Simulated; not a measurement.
Records of electronic-structure calculations.

**Nb wire along [100], 21 atoms a period: bands along the axis**

The cell holds 21 atoms: 21 Nb. Its edges and angles: a = 16.730 Å, b = 16.730 Å, c = 3.214 Å, α = 90.0°, β = 90.0°, γ = 90.0°. Vacuum lies along a and b. The structure's axis is c.

* method: DFT PBE, plane waves, PAW; relaxation of a wire's period; PAW set soft_1 (and 1 further level or step)
* program: unnamed code
* settings of one run: cutoff 420 eV, 1×1×25 k-mesh, Fermi-Dirac occupations, smearing width 0.05 eV, PAW set soft 1
* cost: 2 runs, 11 min in all on 4 threads of Arm Neoverse V1, shared host (the runs of this entry)
* notes: Values taken over the cell’s volume include its vacuum.
* cell length, PBE: 3.214 Å
* ballistic conductance by band crossings, a lower bound, PBE: 24 G₀

Under PBE the cell's length is 3.21 Å, and the bands cross the Fermi level 24 times between Γ and Z, which gives a perfect wire at least 24 G₀ (opposite crossings within one step of the path cancel in such a count). No spin was allowed, though thin wires with open d shells can turn magnetic.

[Hosts, paths, dates, database ids (printed as entryN), source tags and the programs' standing remarks are cut or masked in the printed files.]
